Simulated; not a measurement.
# I(V) of Rh(100) / 2 layers LiF / Rh(100), part 2 of 2

How does Rh(100) / 2 layers LiF / Rh(100) conduct as the bias rises, and where does the voltage fall?

unnamed code; plane-wave DFT, PBE+D3(BJ), PAW files; relaxation of a short slab with its lowest layers held; PAW set soft_1 (the session's first sound run).

So far. Step 2 (Relaxation of a short slab): The largest force component on a free atom ends at 0.021 eV/Å, under the tolerance of 0.03, after 7 steps.

## Step 3: Current against voltage

Bulk layers are now laid under and over the relaxed middle, so that the leads repeat exactly. The density is solved on a 7×7 mesh with one point along the slab's normal, since vacuum closes the cell; the transmission takes a finer 20×20 mesh, because tunnelling weighs small parts of the zone. The current is taken at 300 K, and the energy step of 0.036 eV resolves that Fermi function; the density is filled with the wider smearing of 0.1 eV, which the coarser mesh needs. The outer part of each lead acts as a reservoir.

This step: plane-wave DFT, PBE, PAW files; density and current solved under bias between two reservoirs (Landauer), middle relaxed in a short slab, bulk layers laid on; PAW set soft_1.

System of this step: Rh(100) / 2 layers LiF / Rh(100). The cell holds 29 atoms: 25 Rh, 2 F and 2 Li. Its edges and angles: a = 2.689 Å, b = 2.689 Å, c = 64.945 Å, α = 90.0°, β = 90.0°, γ = 90.0°. It derives from LiF and Rh. Regions: left lead, 13 atoms (13 Rh); barrier, 4 atoms (2 F and 2 Li); right lead, 12 atoms (12 Rh). Vacuum lies along c.

input.yaml reads:

```yaml
crystal:
  lattice:
    - [2.6891977995, 0.0, 0.0]
    - [0.0, 2.6891977995, 0.0]
    - [0.0, 0.0, 64.9450546986]
  atoms:
    - { symbol: Rh, position: [0.0, 0.0, 0.1077834183] }
    - { symbol: Rh, position: [0.5, 0.5, 0.1370627839] }
    - { symbol: Rh, position: [0.0, 0.0, 0.1663421495] }
    - { symbol: Rh, position: [0.5, 0.5, 0.1956215151] }
    - { symbol: Rh, position: [0.0, 0.0, 0.2249008807] }
    - { symbol: Rh, position: [0.5, 0.5, 0.2541802463] }
    - { symbol: Rh, position: [0.0, 0.0, 0.2834596119] }
    - { symbol: Rh, position: [0.5, 0.5, 0.3127389775] }
    - { symbol: Rh, position: [0.0, 0.0, 0.3420183431] }
    - { symbol: Rh, position: [0.5, 0.5, 0.3712977087] }
    - { symbol: Rh, position: [0.0, 0.0, 0.4005770743] }
    - { symbol: Rh, position: [0.5, 0.5, 0.4298176785] }
    - { symbol: Rh, position: [0.0, 0.0, 0.4583159719] }
    - { symbol: F, position: [0.0, 0.0, 0.4988319494] }
    - { symbol: Li, position: [0.5, 0.5, 0.4980550754] }
    - { symbol: F, position: [0.5, 0.5, 0.5308937704] }
    - { symbol: Li, position: [0.0, 0.0, 0.5314037734] }
    - { symbol: Rh, position: [0.5, 0.5, 0.5709534803] }
    - { symbol: Rh, position: [0.0, 0.0, 0.5994229257] }
    - { symbol: Rh, position: [0.5, 0.5, 0.6287022913] }
    - { symbol: Rh, position: [0.0, 0.0, 0.6579816569] }
    - { symbol: Rh, position: [0.5, 0.5, 0.6872610225] }
    - { symbol: Rh, position: [0.0, 0.0, 0.7165403881] }
    - { symbol: Rh, position: [0.5, 0.5, 0.7458197537] }
    - { symbol: Rh, position: [0.0, 0.0, 0.7750991193] }
    - { symbol: Rh, position: [0.5, 0.5, 0.8043784849] }
    - { symbol: Rh, position: [0.0, 0.0, 0.8336578505] }
    - { symbol: Rh, position: [0.5, 0.5, 0.8629372161] }
    - { symbol: Rh, position: [0.0, 0.0, 0.8922165817] }
kpoints:
  mp_grid: { grid: [7, 7, 1] }
hamiltonian:
  xc: pbe
  pseudopotentials: { kind: paw, paw: { folder: soft_1 } }
scf:
  occupations: { method: fermi_dirac, width: 0.1 }
  max_iter: 80
output:
  current_voltage:
    leads: [[4, 6], [23, 25]]
    bias: [0.25, 0.5, 1.0]
    kmesh: [20, 20]
    de: 0.036
    electrode_ends: [12, 17]
  write_potential: true
  write_density: true
  volumetric_format: npy
  elf: true
```

On the command line:

```sh
> dft run input.yaml --threads 4 --pin off --max-ram 15360MiB --backend cpu --events-out ev --progress --plain --runs-dir out
```

Numbers of over 12 decimals in the logs are rounded to 6 here.

Output:

```text
[...]
Crystal: 29 atoms, lattice volume = 469.669 Å³
Basis set: ecut = 420 eV, 9317 PW (Γ)
Bands: 267, of which v1, the nominal top of the filled ones, is band 223 counted from 1 (222 counted from 0)
Symmetry: 8 space group operations
[...]
k-points: 10 of 49
[...]
SCF iter   1: F=—  HF=-162116.324994 eV  |F-HF|=—  |Δ(HF+E_count)|=         —  Δρ=1.01e-1  dr2=1.89e2  ethr=3.10e-3  ⟨swp⟩=6.1  Hψ=9151  notcnv=0  defer=52
[...]
SCF iter  12: F=-162102.102880 eV  HF=-162102.102880 eV  |F-HF|=1.44e-8  |Δ(HF+E_count)|=   8.02e-8  Δρ=1.70e-6  dr2=3.78e-8  ethr=2.25e-11  ⟨swp⟩=12.0  Hψ=8394  notcnv=0
SCF 1 converged in 12 iterations: F = -162102.102880 eV  dr2 = 3.78e-8
[...]
bias +0 V, iteration  1: dr2 3.62e-2 eV, mean Fermi level 15.7645 eV
bias +0 V, iteration  2: dr2 4.99e-3 eV, mean Fermi level 15.7687 eV
bias +0 V, iteration  3: dr2 1.59e-4 eV, mean Fermi level 15.7661 eV
bias +0 V, iteration  4: dr2 8.49e-6 eV, mean Fermi level 15.7671 eV
bias +0 V, iteration  5: dr2 1.96e-6 eV, mean Fermi level 15.7677 eV
bias +0 V, iteration  6: dr2 2.10e-7 eV, mean Fermi level 15.7679 eV
bias +0 V, iteration  7: dr2 4.56e-8 eV, mean Fermi level 15.7680 eV
bias +0.25 V, iteration  1: dr2 3.68e2 eV, mean Fermi level 15.7593 eV
bias +0.25 V, iteration  2: dr2 3.85e1 eV, mean Fermi level 15.7658 eV
bias +0.25 V, iteration  3: dr2 9.57e-1 eV, mean Fermi level 15.7632 eV
bias +0.25 V, iteration  4: dr2 1.22e-2 eV, mean Fermi level 15.7641 eV
bias +0.25 V, iteration  5: dr2 1.26e-4 eV, mean Fermi level 15.7641 eV
bias +0.25 V, iteration  6: dr2 3.64e-5 eV, mean Fermi level 15.7641 eV
bias +0.25 V, iteration  7: dr2 1.21e-5 eV, mean Fermi level 15.7641 eV
bias +0.25 V, iteration  8: dr2 1.20e-6 eV, mean Fermi level 15.7641 eV
bias +0.25 V, iteration  9: dr2 3.52e-8 eV, mean Fermi level 15.7641 eV
bias +0.5 V, iteration  1: dr2 3.17e-5 eV, mean Fermi level 15.7605 eV
bias +0.5 V, iteration  2: dr2 2.12e-5 eV, mean Fermi level 15.7604 eV
bias +0.5 V, iteration  3: dr2 1.19e-5 eV, mean Fermi level 15.7604 eV
bias +0.5 V, iteration  4: dr2 3.18e-6 eV, mean Fermi level 15.7604 eV
bias +0.5 V, iteration  5: dr2 2.17e-7 eV, mean Fermi level 15.7604 eV
bias +0.5 V, iteration  6: dr2 2.08e-7 eV, mean Fermi level 15.7604 eV
bias +0.5 V, iteration  7: dr2 5.28e-8 eV, mean Fermi level 15.7604 eV
bias +1 V, iteration  1: dr2 7.51e-4 eV, mean Fermi level 15.7532 eV
bias +1 V, iteration  2: dr2 1.68e-4 eV, mean Fermi level 15.7531 eV
bias +1 V, iteration  3: dr2 4.73e-5 eV, mean Fermi level 15.7531 eV
bias +1 V, iteration  4: dr2 1.54e-5 eV, mean Fermi level 15.7532 eV
bias +1 V, iteration  5: dr2 3.23e-6 eV, mean Fermi level 15.7532 eV
bias +1 V, iteration  6: dr2 2.78e-7 eV, mean Fermi level 15.7532 eV
bias +1 V, iteration  7: dr2 1.17e-7 eV, mean Fermi level 15.7532 eV
bias +1 V, iteration  8: dr2 8.39e-9 eV, mean Fermi level 15.7532 eV
transmission: 317 of 3168 steps passed
transmission: 638 of 3168 steps passed
[...]
transmission: 3168 of 3168 steps passed
[...]
SCF converged after 12 iterations
Free energy (F): -162102.102880 eV
[...]
Internal energy: -162101.050100 eV  (E = F + TS)
E sigma→0 (E₀):  -162101.576490 eV
Entropy (-TS):   -1.052779 eV (-36.303 meV/atom)
Fermi energy:    15.763523 eV
[...]
--- Band table (eV; the first three rows and the last of 10) ---
  k-point 0: bands = [... 219 lower, 15.4096, 15.4385, 15.4385, 15.5051, 15.6008, 15.7128, 15.7385, 15.7681, ... 40 higher]
  k-point 1: bands = [... 219 lower, 15.0906, 15.1093, 15.1699, 15.2140, 15.2467, 15.2712, 15.3604, 15.3788, ... 40 higher]
  k-point 2: bands = [... 219 lower, 15.2821, 15.3002, 15.3105, 15.3425, 15.3828, 15.4155, 15.4207, 15.4799, ... 40 higher]
  k-point 9: bands = [... 219 lower, 16.4267, 16.4277, 16.4307, 16.4307, 16.4337, 16.4357, 16.4426, 16.4497, ... 40 higher]
--- Current–voltage curve ---
  leads      : [4, 6] from 7.00 to 27.91 and [23, 25] from 38.93 to 57.95 Å, reservoirs outside 20.31 and 45.84
  electrodes : end at 29.77 and 37.08 Å
  density    : 291 bands, filled at a thermal energy of 1.000e-1 eV; current at 300 K
  bias (V)   current (A)   every other point   every other energy   edges, levels   drop (V)   electrons moved   misfit (meV)   iterations
        +0      0.0000e0            0.0000e0             0.0000e0        0.0000e0     +0.000            0.00e0           21.9   7
     +0.25     1.0245e-7           9.8417e-8            1.0304e-7       2.0061e-9     +0.249           2.01e-3           22.1   9
      +0.5     2.1530e-7           1.9911e-7            2.1575e-7       3.9358e-9     +0.498           4.05e-3           22.3   7
        +1     4.6626e-7           4.8511e-7            4.6477e-7       2.8248e-8     +0.995           8.12e-3           22.4   8
  At 0 V the conductance is 4.2424e-7 S, 5.8663e12 S/m².
```

Wall time 16 min (4 threads of Intel Xeon Platinum 8559C (Emerald Rapids), shared host); peak memory 3.7 GiB; 41 min of CPU time.

The column dr2 measures how far the density is from self-consistency, as an energy; F and HF (Harris–Foulkes) agree once it is small.

This run has no spin polarisation although its electron count is odd.

Numbers from this step:

```yaml
free_energy: -162102.1029 eV
energy_at_zero_smearing: -162101.5765 eV
fermi_energy: 15.76 eV
conductance_at_0_v: 5.87e12 S/m²
conductance_at_0_v_per_cell: 0.005475 G₀
current_at_0p25_v: 1.02e-7 A
voltage_drop_at_0p25_v: 0.2489 V
current_at_0p5_v: 2.15e-7 A
voltage_drop_at_0p5_v: 0.4977 V
current_at_1_v: 4.66e-7 A
voltage_drop_at_1_v: 0.9952 V
cell_area: 7.232 Å²
i_v_at_the_lowest_positive_bias_per_cell: 0.005289 G₀
```

Cell area 7.232 Å². The current through one cell, I by bias:

```csv
bias (V),"current through one cell, I (nA)"
0.000,0
0.250,102
0.500,215
1.000,466
```

Curves for up to five of the biases; the window between the two Fermi levels is ±V/2. Transmission per spin, zone mean against energy, zero at the mean Fermi level; read off at these points:

```csv
energy (eV),0 V,0.25 V,0.5 V,1 V
-0.792,-,-,-,0.00693
-0.720,-,-,-,0.00653
-0.648,-,-,-,0.00763
-0.540,-,-,0.00767,0.00752
-0.468,-,-,0.00743,0.00827
-0.396,-,0.00750,0.00810,0.00844
-0.324,-,0.00666,0.00787,0.00723
-0.252,0.00713,0.00681,0.00696,0.00862
-0.180,0.00816,0.00560,0.00550,0.00779
-0.144,0.00700,0.00537,0.00570,0.00739
-0.072,0.00554,0.00525,0.00721,0.00789
0.000,0.00551,0.00602,0.00580,0.00565
0.072,0.00517,0.00456,0.00533,0.00530
0.144,0.00462,0.00502,0.00536,0.00403
0.252,0.00467,0.00536,0.00391,0.00374
0.324,-,0.00380,0.00368,0.00371
0.396,-,0.00357,0.00332,0.00359
0.468,-,-,0.00326,0.00339
0.540,-,-,0.00317,0.00333
0.648,-,-,-,0.00330
0.720,-,-,-,0.00354
0.792,-,-,-,0.00365
```

The open channels of the leads at 0 V, zone mean by energy, zero at the Fermi level:

```csv
energy (eV),channels left,channels right
-0.288,2.13,2.13
-0.252,2.12,2.12
-0.216,2.1,2.1
-0.180,2.2,2.2
-0.144,2.15,2.15
-0.108,2.12,2.12
-0.072,2.16,2.14
-0.036,2.14,2.14
0.000,2.21,2.23
0.036,2.24,2.23
0.072,2.28,2.28
0.108,2.33,2.3
0.144,2.38,2.35
0.180,2.45,2.41
0.216,2.44,2.44
0.252,2.46,2.46
0.288,2.47,2.47
```

Hartree potential energy less that at 0 V, planar mean against z:

```csv
z (Å),0.25 V (eV),0.5 V (eV),1 V (eV)
0,-0.00287,-0.0062,-0.0137
2,0.0433,0.0866,0.173
4,0.0892,0.179,0.358
6,0.121,0.243,0.486
8,0.121,0.242,0.485
10,0.121,0.242,0.485
12,0.121,0.242,0.485
14,0.121,0.242,0.485
16,0.121,0.242,0.484
18,0.121,0.241,0.483
20,0.121,0.242,0.484
22,0.121,0.242,0.484
24,0.121,0.242,0.484
26,0.121,0.242,0.484
28,0.122,0.243,0.486
30,0.122,0.244,0.489
32,0.0641,0.128,0.255
34,-0.0400,-0.0802,-0.161
36,-0.122,-0.245,-0.488
38,-0.129,-0.258,-0.516
40,-0.129,-0.257,-0.514
42,-0.129,-0.257,-0.514
44,-0.128,-0.256,-0.513
46,-0.128,-0.255,-0.510
48,-0.128,-0.256,-0.512
50,-0.128,-0.257,-0.513
52,-0.129,-0.257,-0.514
54,-0.129,-0.258,-0.515
56,-0.129,-0.259,-0.516
58,-0.129,-0.258,-0.516
60,-0.115,-0.229,-0.463
62,-0.0709,-0.143,-0.288
64,-0.0247,-0.0500,-0.102
```

Valence density in the ca plane at fractional y = 0.000, with atoms of Rh and F and Li within 0.2 Å of it. It is the smooth field of the valence electrons, not physical close to the nuclei.

Ten even steps from '0' (0 e/Å³) to '9' (13 e/Å³), each cell a mean:
```
00014862000155100032000000000377300000026851
00001321000011000000000000000133100000002320
00000000000000000000000000000000000000000000
00000000000000000000000000000000000000000000
00000000000000000000000000000000000000000000
00001210000000000000000000000011000000001210
00003651000133100011000000000255200000014641
00015983000287200153000000000499400000027962
```
Columns run along c (16.0 Å, from fractional 0.43 to 0.67 of the cell), rows up along a (2.7 Å). Atoms in or near the plane, at fractional coordinates: Rh at (0.46, 0.00), F at (0.50, 0.00), Li at (0.53, 0.00), Rh at (0.60, 0.00), Rh at (0.66, 0.00).

ELF in the ca plane at fractional y = 0.000, with atoms of Rh and F and Li within 0.2 Å of it. It is the smooth field of the valence electrons, not physical close to the nuclei.

Ten even steps from '0' (0.16 × 1e-1) to '9' (9.50 × 1e-1), each cell a mean:
```
12257763211224676411687772058400122222577642
22235542222223555310478751001000222222356422
22222322222222233210145420000000222222223222
22222222222222222210000000000000222222222222
22222222222222222210012200000000222222222222
22224432222222444210367740000000222222244322
22246753221224676410587872025200222222467632
11267774211225777511675783079600122222577752
```
Columns run along c (16.0 Å, from fractional 0.38 to 0.62 of the cell), rows up along a (2.7 Å). Atoms in or near the plane, at fractional coordinates: Rh at (0.40, 0.00), Rh at (0.46, 0.00), F at (0.50, 0.00), Li at (0.53, 0.00), Rh at (0.60, 0.00).

Electrostatic potential energy in the ca plane at fractional y = 0.000, with atoms of Rh and F and Li within 0.2 Å of it. With pseudopotentials it is smooth inside the atoms' cores, unlike the true potential.

Values in eV, 5 rows by 16 columns, each cell a mean:
```
 10  17 -21 -38  15  16 -36 -23  16 -17  14  -6  12  19  17 -26
 15  16   7   1  16  16   2   7  18  16  18  14  17  18  16   5
 16  15  15  13  16  16  14  15  19  18  18  17  18  17  15  14
 14  17  -3 -14  16  16 -12  -3  18   8  17   9  16  18  17  -6
  7  18 -27 -44  14  15 -42 -29  14 -25  11 -14  10  19  17 -32
```
Columns run along c (16.0 Å, from fractional 0.36 to 0.60 of the cell; values clipped at the 3rd and 97th percentile), rows up along a (2.7 Å). Atoms in or near the plane, at fractional coordinates: Rh at (0.40, 0.00), Rh at (0.46, 0.00), F at (0.50, 0.00), Li at (0.53, 0.00), Rh at (0.60, 0.00).

The biased cycles converged, and the potential of a lead differs from one period to the next by at most 22 meV, within some hundredths of an eV as wanted.

By hand: at 1 V the transmission averages 0.00609 per spin between −V/2 and V/2, so I ≈ G0 T V = 7.748×10⁻⁵ S × 0.00609 × 1 V = 4.7e-7 A, against 4.7e-7 A from the program's sum.

## Step 4: Slope of the curve

This step: plane-wave DFT, PBE, PAW files; density and current solved under bias between two reservoirs (Landauer), differences of the sweep; PAW set soft_1.

Table of dI/dV by differences by bias:

```csv
bias (V),dI/dV by differences (G0 a cell)
0.125,0.00529
0.375,0.00583
0.750,0.00648
```

## Step 5: Outcome

| Property | Result |
| --- | --- |
| conductance at 0 V | 5.9e12 S/m² |
| current density at 0.25 V | 1.42e12 A/m² |
| current density at 0.5 V | 2.98e12 A/m² |
| current density at 1 V | 6.45e12 A/m² |
| voltage drop at 1 V | 0.995 V |

**Reading.** The junction passes 6.4e12 A/m² at 1 V and has a conductance of 5.9e12 S/m² at 0 V. With 0.0055 G0 per surface cell the junction is in the tunnelling regime. 99.5 % of the bias falls between the cuts in the two leads at 1 V, the rest at the reservoirs. I/V changes by a factor of 1.1 from 0.25 to 1 V: the curve is close to ohmic. On every other k-point the current differs by up to 7.5 % (at 0.5 V), a sign, though no proof, that the mesh serves. A semilocal functional makes the barrier's gap too small, which is expected to leave the current too high. The LiF is strained by -5.5 % in plane.

[Logs are printed without paths, hosts, clocks, repeated set-up lines and the standing remarks that a program may print on its own settings, such as how far it seeks lower states.]

[Hosts, paths, dates, database ids (printed as entryN), source tags and the programs' standing remarks are cut or masked in the printed files.]
